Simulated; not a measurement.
# The stack of 1T-SnS2 under 1T-PbBr2, shifted by two thirds of the diagonal under a gate, part 2 of 2

How does the stack of 1T-SnS2 under 1T-PbBr2, shifted by two thirds of the diagonal take up charge from its gate?

Plane-wave DFT, r2SCAN-D4, built-in PAW.

So far. Step 8 (Gated layer, added electrons 15×10¹³ per cm²): Against the uncharged case this takes +10.53 V.

**9. Gated layer, added electrons -15×10¹³ per cm²**

Input file input.yaml:

```yaml
crystal:
  lattice:
    - [3.8551692071, 0.0, 0.0]
    - [-1.9275846036, 3.3386744692, 0.0]
    - [0.0, 0.0, 48.5360081257]
  atoms:
    - { symbol: S, position: [0.6666666667, 0.3333333333, 0.391461942] }
    - { symbol: Sn, position: [0.0, 0.0, 0.4201879896] }
    - { symbol: S, position: [0.3333333333, 0.6666666667, 0.4489064252] }
    - { symbol: Br, position: [0.3333333333, 0.6666666667, 0.5265307075] }
    - { symbol: Pb, position: [0.6666666667, 0.3333333333, 0.5675392298] }
    - { symbol: Br, position: [0.0, 0.0, 0.608538058] }
  periodic: [true, true, false]
  symmetry: { detect: true }
total_charge: 0.193067
kpoints:
  mp_grid: { grid: [36, 36, 1] }
  band_path:
    path: [[0, 0, 0], [0.5, 0, 0], [0.33333333, 0.33333333, 0], [0, 0, 0]]
    npoints: 16
hamiltonian:
  xc: r2scan
  dispersion: d4
scf:
  occupations: { method: fermi_dirac, width: 0.05 }
  convergence: { dr2_threshold: 1.0e-10 }
output:
  forces: true
  eigenvalues: true
  dos: { projected: true, e_range: [-3, 3], de: 0.01 }
  write_potential: true
  write_density: true
  volumetric_format: npy
  elf: true
external_charges:
  - { charge: 0, barrier: 10, axis: 3, height: 32.036, sigma: 0.25 }
  - { charge: -0.193067, axis: 3, height: 33.536, sigma: 0.33 }
```

Command:

```console
$ dft run input.yaml --threads 8 --pin off --max-ram 12288MiB --backend cpu --events-out ev --progress --plain --runs-dir out
```

Elapsed: 6.1 min, on 8 threads of Arm Neoverse V2, shared host; peak memory 4.2 GiB.

Against the uncharged case this takes -9.45 V.

**10. The series together**

This step: plane-wave DFT, r2SCAN-D4, built-in PAW; charging by gates.

The potential behind each gate is read from every run and counted from the uncharged case.

Voltage on the gate against the layer's Fermi level, from the uncharged case. The gate voltage by added electrons:

| added electrons (10¹³ per cm²) | gate voltage (V) |
| --- | --- |
| -15.0 | -9.45 |
| -8.0 | -5.31 |
| -3.0 | -2.36 |
| 0.0 | 0 |
| 3.0 | 3.42 |
| 8.0 | 6.64 |
| 15.0 | 10.5 |

Charge step over voltage step between neighbouring densities. The total capacitance by added electrons:

| added electrons (10¹³ per cm²) | total capacitance (µF/cm²) |
| --- | --- |
| -11.50 | 2.71 |
| -5.50 | 2.71 |
| -1.50 | 2.04 |
| 1.50 | 1.41 |
| 5.50 | 2.49 |
| 11.50 | 2.88 |

Work function of the face away from the gate. The work function of the far face by added electrons:

| added electrons (1e13 /cm²) | work function of the far face (eV) |
| --- | --- |
| -15.0 | 6.39 |
| -8.0 | 6.50 |
| -3.0 | 6.57 |
| 0.0 | 6.04 |
| 3.0 | 5.43 |
| 8.0 | 5.42 |
| 15.0 | 5.42 |

By hand: 10¹³ electrons per cm² are 0.001 e/Å², which by Gauss's law end a field of 0.181 V/Å. At 15×10¹³ holes per cm² the field towards a gate is 2.714 V/Å, which over the 4 Å from the outer atoms would drop 10.86 V; the run needs 9.45 V.

**11. Varying the input**

This step: plane-wave DFT, r2SCAN-D4, built-in PAW.

An input spoilt on purpose, to show how the run answers: it repeats the earlier run at 3 × 10¹³ added electrons per cm² with basis.ecutrho_ratio to 0, and scf.max_iter set to 75.

input.yaml, the sections that differ from step 9:

```yaml
total_charge: -0.038613
kpoints:
  mp_grid: { grid: [36, 36, 1] }
scf:
  occupations: { method: fermi_dirac, width: 0.05 }
  convergence: { dr2_threshold: 1.0e-10 }
  max_iter: 75
output:
  forces: true
  eigenvalues: true
  write_potential: true
  write_density: true
  volumetric_format: npy
external_charges:
  - { charge: 0, barrier: 10, axis: 3, height: 32.036, sigma: 0.25 }
  - { charge: 0.038613, axis: 3, height: 33.536, sigma: 0.33 }
basis:
  ecutrho_ratio: 0
# crystal, hamiltonian: as in step 9
```

The job ended after 0.14 s (8 threads; peak memory 0.1 GiB).

The input was rejected at the start.

The program's message: “Error: invalid value for `basis.ecutrho_ratio`: must be in [1, 1024]; got 0”

The fault put into the input: a density cutoff under four times the waves'.

**12. A changed input: scf.convergence.dr2_threshold = 1e-11**

Another changed input: it repeats the earlier run at 3 × 10¹³ added electrons per cm² with scf.convergence.dr2_threshold from 1e-10 to 1e-11.

input.yaml: that of step 11 with these lines changed.

```diff
@@ -22,4 +22,3 @@
   occupations: { method: fermi_dirac, width: 0.05 }
-  convergence: { dr2_threshold: 1.0e-10 }
-  max_iter: 75
+  convergence: { dr2_threshold: 1.0e-11 }
 output:
@@ -33,3 +32 @@
   - { charge: 0.038613, axis: 3, height: 33.536, sigma: 0.33 }
-basis:
-  ecutrho_ratio: 0
```

Wall time 2.3 min (8 threads); peak memory 4.2 GiB.

This step gave:

* energy at zero smearing: -25361.4180 eV
* potential beyond the upper barrier and gate, less the barrier, from the Fermi level: 2.511 eV

Force by atom:

| atom | x (eV/Å) | y (eV/Å) | z (eV/Å) | size |
| --- | --- | --- | --- | --- |
| S1 | 0.000 | 0.000 | 0.013 | 0.013 |
| Sn2 | 0.000 | 0.000 | -0.092 | 0.092 |
| S3 | 0.000 | 0.000 | 0.095 | 0.095 |
| Br4 | 0.000 | 0.000 | 0.108 | 0.108 |
| Pb5 | 0.000 | 0.000 | -0.271 | 0.271 |
| Br6 | 0.000 | 0.000 | 0.045 | 0.045 |

| quantity | this run | earlier run | difference |
| --- | --- | --- | --- |
| potential beyond the upper barrier and gate, less the barrier, from the Fermi level (eV) | 2.511 | 2.511 | 0 |

Nothing in the table moves by 0.01 in its unit. The run took 17 SCF cycles against 16.

**13. What came out**

| Quantity | Value |
| --- | --- |
| gap with uncharged gates | 1.34 eV |
| gate voltage at 15×10¹³ holes per cm² | -9.45 V |
| gate voltage at 15×10¹³ electrons per cm² | +10.53 V |
| total capacitance near 11.5×10¹³ holes per cm² | 2.71 µF/cm² |

What this shows: Putting 15×10¹³ holes per cm² on the layer takes -9.45 V on the gate; how far the Fermi level moves against the bands is taken for single layers without spin and with an even electron count alone. Between the first holes and the first electrons the voltage runs over 5.78 V: the drop across the plates for that charge, plus the way of the Fermi level through the region of the 1.34 eV gap. The zero of the voltage lies where the smearing puts the uncharged Fermi level. Plates 4 Å apart would give 2.21 µF/cm² in vacuum; the computed total runs from 1.4 to 2.88 µF/cm². A value over that of the plates means that the screening charge has its centre outside the outer atoms; a low density of states works the other way. Few carriers sample few k-points, so the slopes at the lowest densities depend on the mesh and on the temperature. The gates are charged sheets behind model barriers, not atoms. Spin-orbit coupling is left out, which matters for the bands of elements this heavy.

[Logs are printed without paths, hosts, clocks, repeated set-up lines and the standing remarks that a program may print on its own settings, such as how far it seeks lower states.]

[Hosts, paths, dates, database ids (printed as entryN), source tags and the programs' standing remarks are cut or masked in the printed files.]

[Maps of the electrostatic potential energy from the program leave out the sawtooth potential of an applied field or a dipole correction, so their vacuum need not be flat; planar profiles and work functions include it.]
